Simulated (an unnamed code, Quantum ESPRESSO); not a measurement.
# Zr(0001), 4 layers: capacitance across a vacuum gap, part 2 of 6

Aim: potential against charge for Zr(0001), 4 layers facing a metal electrode, and the capacitance that follows.

Quantum ESPRESSO 7.5; plane-wave DFT, PBE, GBRV ultrasoft pseudopotentials; geometry by the unnamed code with PAW datasets.

So far. Step 2 (Relaxation with the unnamed code): The relaxation lowers the energy by 10 meV an atom. Held were the atoms numbered 1 and 2; the forces quoted are those on the free ones.

### Step 3. SCF with pw.x: charge -0.0271 e

ESM with bc3 puts vacuum below and a metal electrode at the cell's upper end, z = c/2, which holds the counter charge and sets the zero of potential. tot_charge counts missing electrons, so a negative value adds electrons. The energies and forces that the log prints for charged cells are not used here.

Level of this step: plane-wave DFT, PBE, GBRV ultrasoft pseudopotentials (Quantum ESPRESSO 7.5).

File q0.in:

```
&control
  prefix = 'q0'
  outdir = './out'
  pseudo_dir = './pseudo'
  calculation = 'scf'
  tprnfor = .true.
/
&system
  ibrav = 0
  nat = 4
  ntyp = 1
  ecutwfc = 40
  ecutrho = 200
  occupations = 'smearing'
  smearing = 'mv'
  degauss = 0.02
  assume_isolated = 'esm'
  esm_bc = 'bc3'
  tot_charge = -0.0271
/
&electrons
  conv_thr = 1e-08
  mixing_beta = 0.4
  electron_maxstep = 120
  mixing_mode = 'local-TF'
/
ATOMIC_SPECIES
  Zr  91.2240  zr_pbe_v1.uspp.F.UPF
CELL_PARAMETERS angstrom
  3.22999999998630 0.00000000000000 0.00000000000000
  1.61499999999315 2.79726205421187 0.00000000000000
  0.00000000000000 0.00000000000000 22.71808500000000
ATOMIC_POSITIONS crystal
  Zr  0.666666666667 0.666666666667 -0.147117798067
  Zr  0.000000000000 0.000000000000 -0.033873437967
  Zr  0.666666666667 0.666666666667 0.083686815655
  Zr  -0.000000000000 -0.000000000000 0.191135592701
K_POINTS automatic
  12 12 1 0 0 0
```

Run with:

```bash
$ OMP_NUM_THREADS=1 mpirun -n 4 pw.x -nk 4 -in q0.in > q0.out
```

The program printed:

```text
Program PWSCF v.7.5 starts
[citation notice left out]

     Parallel version (MPI & OpenMP), running on       4 processor cores
     Number of MPI processes:                 4
     Threads/MPI process:                     1

     MPI processes distributed on     1 nodes
[...]
Current dimensions of program PWSCF are:
     Max number of different atomic species (ntypx) = 10
     Max number of k-points (npk) =  40000
     Max angular momentum in pseudopotentials (lmaxx) =  4
     Message from routine setup:
     using ibrav=0 with symmetry is DISCOURAGED, use correct ibrav instead

     K-points division:     npool     =       4
     Subspace diagonalization in iterative solution of the eigenvalue problem:
     a serial algorithm will be used

     G-vector sticks info
     --------------------
     sticks:   dense  smooth     PW     G-vecs:    dense   smooth      PW
     Sum         511     421    121                66235    47453    8293

     Using Slab Decomposition

     bravais-lattice index     =            0
     lattice parameter (alat)  =       6.1038  a.u.
     unit-cell volume          =    1385.1729 (a.u.)^3
     number of atoms/cell      =            4
     number of atomic types    =            1
     number of electrons       =        48.03
     number of Kohn-Sham states=           29
     kinetic-energy cutoff     =      40.0000  Ry
     charge density cutoff     =     200.0000  Ry
     scf convergence threshold =      1.0E-08
     mixing beta               =       0.4000
     number of iterations used =            8  local-TF  mixing
     Exchange-correlation= SLA  PW   PBE  PBE
                           (   1   4   3   4   0   0   0)

     Effective Screening Medium Method
     =================================
     Boundary Conditions: Vacuum-Slab-Metal
     total charge in unit cell        =  -0.0271
     grid points for fit at edges     =        4

     celldm(1)=   6.103815  celldm(2)=   0.000000  celldm(3)=   0.000000
     celldm(4)=   0.000000  celldm(5)=   0.000000  celldm(6)=   0.000000

     crystal axes: (cart. coord. in units of alat)
               a(1) = (   1.000000   0.000000   0.000000 )
               a(2) = (   0.500000   0.866025   0.000000 )
               a(3) = (   0.000000   0.000000   7.033463 )

     reciprocal axes: (cart. coord. in units 2 pi/alat)
               b(1) = (  1.000000 -0.577350  0.000000 )
               b(2) = (  0.000000  1.154701  0.000000 )
               b(3) = (  0.000000  0.000000  0.142177 )

     PseudoPot. # 1 for Zr read from file:
     ./pseudo/zr_pbe_v1.uspp.F.UPF
     Pseudo is Ultrasoft + core correction, Zval = 12.0
     Generated by new atomic code, or converted to UPF format
     Using radial grid of  887 points,  6 beta functions with:
                l(1) =   0
                l(2) =   0
                l(3) =   1
                l(4) =   1
                l(5) =   2
                l(6) =   2
     Q(r) pseudized with  6 coefficients,  rinner =    1.200   1.200   1.200
                                                       1.200   1.200

     atomic species   valence    mass     pseudopotential
     Zr               12.00    91.22400     Zr( 1.00)

      6 Sym. Ops. (no inversion) found

   Cartesian axes

     site n.     atom                  positions (alat units)
         1        Zr     tau(   1) = (   1.0000000   0.5773503  -1.0347476  )
         2        Zr     tau(   2) = (   0.0000000   0.0000000  -0.2382476  )
         3        Zr     tau(   3) = (   1.0000000   0.5773503   0.5886081  )
         4        Zr     tau(   4) = (   0.0000000   0.0000000   1.3443451  )

     number of k points=    19  Marzari-Vanderbilt smearing, width (Ry)=  0.0200
                       cart. coord. in units 2pi/alat
        k(    1) = (   0.0000000   0.0000000   0.0000000), wk =   0.0138889
        k(    2) = (   0.0000000   0.0962250   0.0000000), wk =   0.0833333
        k(    3) = (   0.0000000   0.1924501   0.0000000), wk =   0.0833333
        k(    4) = (   0.0000000   0.2886751   0.0000000), wk =   0.0833333
        k(    5) = (   0.0000000   0.3849002   0.0000000), wk =   0.0833333
        k(    6) = (   0.0000000   0.4811252   0.0000000), wk =   0.0833333
        k(    7) = (   0.0000000  -0.5773503   0.0000000), wk =   0.0416667
        k(    8) = (   0.0833333   0.1443376   0.0000000), wk =   0.0833333
        k(    9) = (   0.0833333   0.2405626   0.0000000), wk =   0.1666667
        k(   10) = (   0.0833333   0.3367877   0.0000000), wk =   0.1666667
[...]
k(   19) = (   0.3333333  -0.5773503   0.0000000), wk =   0.0277778

     Dense  grid:    66235 G-vectors     FFT dimensions: (  27,  27, 200)

     Smooth grid:    47453 G-vectors     FFT dimensions: (  25,  25, 180)

     Check: negative core charge=   -0.000001

     Initial potential from superposition of free atoms

     starting charge      47.9914, renormalised to      48.0271

     negative rho (up, down):  2.370E-01 0.000E+00
     Starting wfcs are   52 randomized atomic wfcs

     Self-consistent Calculation

     iteration #  1     ecut=    40.00 Ry     beta= 0.40
     Davidson diagonalization with overlap
     ethr =  1.00E-02,  avg # of iterations =  1.1

     negative rho (up, down):  2.363E-01 0.000E+00

     total energy              =    -396.39928268 Ry
     estimated scf accuracy    <      11.07873498 Ry

     iteration #  2     ecut=    40.00 Ry     beta= 0.40
[...]
negative rho (up, down):  2.364E-01 0.000E+00

[...]
total energy              =    -396.39638556 Ry
     estimated scf accuracy    <       2.33653125 Ry

     iteration #  3     ecut=    40.00 Ry     beta= 0.40
[...]
negative rho (up, down):  2.366E-01 0.000E+00

[...]
total energy              =    -396.37460185 Ry
     estimated scf accuracy    <       0.57555881 Ry

     iteration #  4     ecut=    40.00 Ry     beta= 0.40
[...]
negative rho (up, down):  2.382E-01 0.000E+00

[...]
total energy              =    -396.34748300 Ry
     estimated scf accuracy    <       0.16757594 Ry

     iteration #  5     ecut=    40.00 Ry     beta= 0.40
[...]
c_bands:  1 eigenvalues not converged
[...]
total energy              =    -396.37087944 Ry
     estimated scf accuracy    <       2.89642534 Ry

     iteration #  8     ecut=    40.00 Ry     beta= 0.40
[...]
negative rho (up, down):  2.382E-01 0.000E+00

[...]
total energy              =    -396.51643555 Ry
     estimated scf accuracy    <       0.44161608 Ry

     iteration #  9     ecut=    40.00 Ry     beta= 0.40
[...]
negative rho (up, down):  2.394E-01 0.000E+00

[...]
total energy              =    -396.47940237 Ry
     estimated scf accuracy    <       1.30986399 Ry

     iteration # 10     ecut=    40.00 Ry     beta= 0.40
[...]
negative rho (up, down):  2.400E-01 0.000E+00

[...]
total energy              =    -396.47463910 Ry
     estimated scf accuracy    <       0.45016375 Ry

     iteration # 11     ecut=    40.00 Ry     beta= 0.40
[...]
negative rho (up, down):  2.396E-01 0.000E+00

[...]
total energy              =    -396.48319667 Ry
     estimated scf accuracy    <       0.18697689 Ry

     iteration # 12     ecut=    40.00 Ry     beta= 0.40
[...]
negative rho (up, down):  2.402E-01 0.000E+00

[...]
total energy              =    -396.47589253 Ry
     estimated scf accuracy    <       0.40915939 Ry

     iteration # 13     ecut=    40.00 Ry     beta= 0.40
[...]
negative rho (up, down):  2.398E-01 0.000E+00

[...]
total energy              =    -396.48717577 Ry
     estimated scf accuracy    <       0.16136495 Ry

     iteration # 14     ecut=    40.00 Ry     beta= 0.40
[...]
negative rho (up, down):  2.401E-01 0.000E+00

[...]
total energy              =    -396.47223822 Ry
     estimated scf accuracy    <       0.48773574 Ry

[...]
iteration # 34     ecut=    40.00 Ry     beta= 0.40
[...]
c_bands:  2 eigenvalues not converged
[...]
negative rho (up, down):  2.406E-01 0.000E+00

[...]
total energy              =    -396.48146756 Ry
     estimated scf accuracy    <       0.00000090 Ry

     iteration # 35     ecut=    40.00 Ry     beta= 0.40
[...]
c_bands:  3 eigenvalues not converged
[...]
negative rho (up, down):  2.406E-01 0.000E+00

[...]
total energy              =    -396.48146326 Ry
     estimated scf accuracy    <       0.00000094 Ry

     iteration # 36     ecut=    40.00 Ry     beta= 0.40
[...]
negative rho (up, down):  2.406E-01 0.000E+00

[...]
total energy              =    -396.48144224 Ry
     estimated scf accuracy    <       0.00000233 Ry

     iteration # 37     ecut=    40.00 Ry     beta= 0.40
[...]
negative rho (up, down):  2.406E-01 0.000E+00

[...]
total energy              =    -396.48143591 Ry
     estimated scf accuracy    <       0.00000087 Ry

     iteration # 38     ecut=    40.00 Ry     beta= 0.40
[...]
c_bands:  1 eigenvalues not converged
[...]
negative rho (up, down):  2.406E-01 0.000E+00

[...]
total energy              =    -396.48143550 Ry
     estimated scf accuracy    <       0.00000004 Ry

     iteration # 39     ecut=    40.00 Ry     beta= 0.40
[...]
c_bands:  2 eigenvalues not converged
     c_bands:  3 eigenvalues not converged
     c_bands:  4 eigenvalues not converged
     c_bands:  2 eigenvalues not converged
[...]
negative rho (up, down):  2.406E-01 0.000E+00

[...]
total energy              =    -396.48143617 Ry
     estimated scf accuracy    <       0.00000016 Ry

     iteration # 40     ecut=    40.00 Ry     beta= 0.40
[...]
negative rho (up, down):  2.406E-01 0.000E+00

[...]
total energy              =    -396.48143640 Ry
     estimated scf accuracy    <       0.00000007 Ry

     iteration # 41     ecut=    40.00 Ry     beta= 0.40
[...]
negative rho (up, down):  2.406E-01 0.000E+00

[...]
End of self-consistent calculation

          k = 0.0000 0.0000 0.0000 (  5883 PWs)   bands (ev):

   -50.7801 -50.7108 -50.4493 -50.3604 -29.0737 -28.9799 -28.5022 -28.4063
   -28.4063 -28.3513 -28.3513 -28.1626 -28.1160 -28.1160 -28.0380 -28.0380
    -6.9608  -6.1273  -5.2051  -4.7545  -2.0329  -1.7284  -1.1859  -1.1187
    -0.9610  -0.9565  -0.8701  -0.8690  -0.7420

          k = 0.0000 0.0962 0.0000 (  5899 PWs)   bands (ev):

   -50.7744 -50.7047 -50.4435 -50.3558 -29.0584 -28.9719 -28.5227 -28.4455
   -28.4175 -28.3940 -28.3632 -28.1796 -28.1405 -28.1272 -28.0796 -28.0466
    -6.7709  -5.9419  -5.0172  -4.5677  -2.1122  -1.7442  -1.4011  -1.3507
    -1.1042  -1.0059  -0.8109  -0.7116  -0.7100

          k = 0.0000 0.1925 0.0000 (  5887 PWs)   bands (ev):

   -50.7586 -50.6879 -50.4274 -50.3433 -29.0167 -28.9522 -28.6172 -28.5636
   -28.4557 -28.4479 -28.3955 -28.2865 -28.1837 -28.1577 -28.1528 -28.0705
    -6.2426  -5.4410  -4.5225  -4.0815  -2.3936  -2.0567  -1.8821  -1.6140
    -1.4680  -1.3131  -0.9162  -0.7013  -0.4664

          k = 0.0000 0.2887 0.0000 (  5909 PWs)   bands (ev):

   -50.7369 -50.6648 -50.4053 -50.3263 -28.9639 -28.9342 -28.7727 -28.7315
   -28.5227 -28.4891 -28.4392 -28.4231 -28.2882 -28.1984 -28.1721 -28.1033
    -5.5111  -4.8221  -4.0178  -3.6289  -2.7638  -2.4382  -2.3449  -1.9136
    -1.7402  -1.3728  -0.9779  -0.8313  -0.3902

          k = 0.0000 0.3849 0.0000 (  5904 PWs)   bands (ev):

   -50.7150 -50.6415 -50.3828 -50.3094 -28.9680 -28.9465 -28.9026 -28.8696
   -28.6194 -28.5299 -28.5263 -28.4823 -28.3371 -28.2385 -28.2022 -28.1364
    -4.8369  -4.4340  -3.9721  -3.6688  -3.0579  -2.7365  -2.5562  -1.6872
    -1.5906  -1.1440  -0.8888  -0.6995  -0.6014

          k = 0.0000 0.4811 0.0000 (  5918 PWs)   bands (ev):

   -50.6990 -50.6244 -50.3660 -50.2972 -29.0663 -29.0357 -28.9537 -28.8930
   -28.6683 -28.5728 -28.5596 -28.5136 -28.3499 -28.2674 -28.2341 -28.1607
    -4.5202  -4.3600  -4.1338  -3.8876  -3.2851  -2.9447  -2.5250  -1.6655
    -1.1875  -0.7790  -0.5963  -0.5068  -0.0985

[...]
the Fermi energy is    -1.7236 ev

!    total energy              =    -396.48143234 Ry
     estimated scf accuracy    <          5.9E-09 Ry
     smearing contrib. (-TS)   =      -0.00319670 Ry
     internal energy E=F+TS    =    -396.47823564 Ry

     The total energy is F=E-TS. E is the sum of the following terms:
     one-electron contribution =  -31097.92086552 Ry
     hartree contribution      =   15539.39561616 Ry
     xc contribution           =     -70.89459704 Ry
     ewald contribution        =   15232.94161076 Ry

     convergence has been achieved in  41 iterations

     negative rho (up, down):  2.406E-01 0.000E+00

     Forces acting on atoms (cartesian axes, Ry/au):

     atom    1 type  1   force =     0.00000000    0.00000000    0.01900841
     atom    2 type  1   force =     0.00000000    0.00000000   -0.01916849
     atom    3 type  1   force =     0.00000000    0.00000000    0.00153791
     atom    4 type  1   force =     0.00000000    0.00000000   -0.00107166

     Total force =     0.027060     Total SCF correction =     0.000567

[...]
=------------------------------------------------------------------------------=
   JOB DONE.
=------------------------------------------------------------------------------=
[...]
```

Numbers from this step:

| Item | Value |
| --- | --- |
| Fermi energy | -1.724 eV |
| vacuum line at the lower end of the cell, over the Fermi level | 4.166 eV |
| slope of the potential above | -0.5411 eV/Å |
| vacuum line at the upper end of the cell, over the Fermi level | 1.724 eV |

The potential energy, planar mean oscillates, so the rows of the table below give means over windows of 2.61 Å about each position, cut where the curve ends. Its maxima inside the range that stand out by 2 % of the span (Å: eV): -2.0: -0.141, 0.6: 0.200, 3.1: -0.986, 7.0: 3.78. Its minima: -3.3: -26.7, -0.8: -26.6, 1.9: -26.6, 4.3: -26.7.

Electrostatic potential energy of an electron; zero at the Fermi level. Table of potential energy, planar mean by z; means over each step:

| z (Å) | potential energy, planar mean (eV) |
| --- | --- |
| -10.05 | 4.17 |
| -7.45 | 4.14 |
| -4.84 | -1.88 |
| -2.23 | -11.2 |
| 0.38 | -10.3 |
| 2.99 | -12.6 |
| 5.60 | -4.51 |
| 8.21 | 3.35 |
| 10.82 | 2.25 |

The run needed 41 iterations to bring the estimated error under 1e-08 Ry.

Inside the slab this potential holds the local part of the pseudopotentials, which can be repulsive at the nuclei; only its value in the vacuum has a meaning of its own.

Gauss's law asks for a slope of 180.95 q/A = -0.543 eV/Å in the gap; the run gives -0.541.

### Step 4. Ground state: charge -0.0136 e

The charge is stepped; where the run before has converged, its density is the start.

q1.in, as its differences from the input of step 3:

```diff
@@ -1,3 +1,3 @@
 &control
-  prefix = 'q0'
+  prefix = 'q1'
   outdir = './out'
@@ -18,3 +18,3 @@
   esm_bc = 'bc3'
-  tot_charge = -0.0271
+  tot_charge = -0.0136
 /
@@ -25,2 +25,3 @@
   mixing_mode = 'local-TF'
+  startingpot = 'file'
 /
```

Run with:

```bash
$ cp -r out/q0.save out/q1.save
$ OMP_NUM_THREADS=1 mpirun -n 4 pw.x -nk 4 -in q1.in > q1.out
```

The program printed:

```text
[banner, memory and clock lines left out]
Program PWSCF v.7.5 starts
[...]
Message from routine setup:
[...]
number of electrons       =        48.01
     number of Kohn-Sham states=           29
     kinetic-energy cutoff     =      40.0000  Ry
     charge density cutoff     =     200.0000  Ry
[...]
number of k points=    19  Marzari-Vanderbilt smearing, width (Ry)=  0.0200
[...]
Dense  grid:    66235 G-vectors     FFT dimensions: (  27,  27, 200)
[...]
The initial density is read from file :
[...]
negative rho (up, down):  2.406E-01 0.000E+00
     Starting wfcs are   52 randomized atomic wfcs
[...]
negative rho (up, down):  2.414E-01 0.000E+00
[...]
estimated scf accuracy    <       4.25115367 Ry
[...]
negative rho (up, down):  2.410E-01 0.000E+00
[...]
estimated scf accuracy    <       0.11621887 Ry
[...]
negative rho (up, down):  2.407E-01 0.000E+00
[...]
estimated scf accuracy    <       0.03307165 Ry
[...]
negative rho (up, down):  2.404E-01 0.000E+00
[...]
estimated scf accuracy    <       0.02249080 Ry
[...]
negative rho (up, down):  2.404E-01 0.000E+00
[...]
estimated scf accuracy    <       0.01573166 Ry
[...]
negative rho (up, down):  2.404E-01 0.000E+00
[...]
estimated scf accuracy    <       0.00392855 Ry
[...]
negative rho (up, down):  2.404E-01 0.000E+00
[...]
estimated scf accuracy    <       0.01488587 Ry
[...]
negative rho (up, down):  2.404E-01 0.000E+00
[...]
estimated scf accuracy    <       0.01799887 Ry
[...]
negative rho (up, down):  2.404E-01 0.000E+00
[...]
estimated scf accuracy    <       0.00093090 Ry
[...]
negative rho (up, down):  2.404E-01 0.000E+00
[...]
estimated scf accuracy    <       0.00061242 Ry
[...]
negative rho (up, down):  2.404E-01 0.000E+00
[...]
estimated scf accuracy    <       0.00019779 Ry
[...]
negative rho (up, down):  2.404E-01 0.000E+00
[...]
estimated scf accuracy    <       0.00103063 Ry
[...]
negative rho (up, down):  2.405E-01 0.000E+00
[...]
estimated scf accuracy    <       0.00074576 Ry
[...]
negative rho (up, down):  2.405E-01 0.000E+00
[...]
estimated scf accuracy    <       0.00104162 Ry
[...]
negative rho (up, down):  2.406E-01 0.000E+00
[...]
estimated scf accuracy    <       0.00020463 Ry
[...]
negative rho (up, down):  2.406E-01 0.000E+00
[...]
estimated scf accuracy    <       0.00001229 Ry
[...]
negative rho (up, down):  2.406E-01 0.000E+00
[...]
estimated scf accuracy    <       0.00000442 Ry
[...]
negative rho (up, down):  2.406E-01 0.000E+00
[...]
estimated scf accuracy    <       0.00000258 Ry
[...]
negative rho (up, down):  2.406E-01 0.000E+00
[...]
estimated scf accuracy    <       0.00000374 Ry
[...]
negative rho (up, down):  2.406E-01 0.000E+00
[...]
estimated scf accuracy    <       0.00000273 Ry
[...]
negative rho (up, down):  2.406E-01 0.000E+00
[...]
estimated scf accuracy    <       0.00000094 Ry
[...]
negative rho (up, down):  2.406E-01 0.000E+00
[...]
estimated scf accuracy    <       0.00000010 Ry
[...]
negative rho (up, down):  2.406E-01 0.000E+00
[...]
estimated scf accuracy    <       0.00000006 Ry
[...]
negative rho (up, down):  2.406E-01 0.000E+00
[...]
estimated scf accuracy    <       0.00000005 Ry
[...]
negative rho (up, down):  2.406E-01 0.000E+00
[...]
estimated scf accuracy    <       0.00000013 Ry
[...]
negative rho (up, down):  2.406E-01 0.000E+00
[...]
estimated scf accuracy    <       0.00000002 Ry
[...]
negative rho (up, down):  2.406E-01 0.000E+00
[...]
estimated scf accuracy    <       0.00000003 Ry
[...]
negative rho (up, down):  2.406E-01 0.000E+00
[...]
the Fermi energy is    -2.9189 ev
!    total energy              =    -396.47891682 Ry
     estimated scf accuracy    <          8.5E-09 Ry
     smearing contrib. (-TS)   =      -0.00322683 Ry
     internal energy E=F+TS    =    -396.47568998 Ry
[...]
one-electron contribution =  -31093.70639382 Ry
     hartree contribution      =   15535.18053697 Ry
     xc contribution           =     -70.89144389 Ry
     ewald contribution        =   15232.94161076 Ry
     convergence has been achieved in  28 iterations
     negative rho (up, down):  2.406E-01 0.000E+00
[...]
Total force =     0.027379     Total SCF correction =     0.000575
[...]
```

Read from the output:

* Fermi energy: -2.919 eV
* vacuum line at the lower end of the cell, over the Fermi level: 4.164 eV
* slope of the potential above: -0.2716 eV/Å
* vacuum line at the upper end of the cell, over the Fermi level: 2.919 eV

The electrode's potential over the Fermi level goes from 1.724 to 2.919 eV, the far face's from 4.166 to 4.164 eV.

(Continued in part 3 of 6.)

[Logs are printed without paths, hosts, clocks, repeated set-up lines and the standing remarks that a program may print on its own settings, such as how far it seeks lower states.]

[Hosts, paths, dates, database ids (printed as entryN), source tags and the programs' standing remarks are cut or masked in the printed files.]

[Maps of the electrostatic potential energy from the unnamed code leave out the sawtooth potential of an applied field or a dipole correction, so their vacuum need not be flat; planar profiles and work functions include it.]
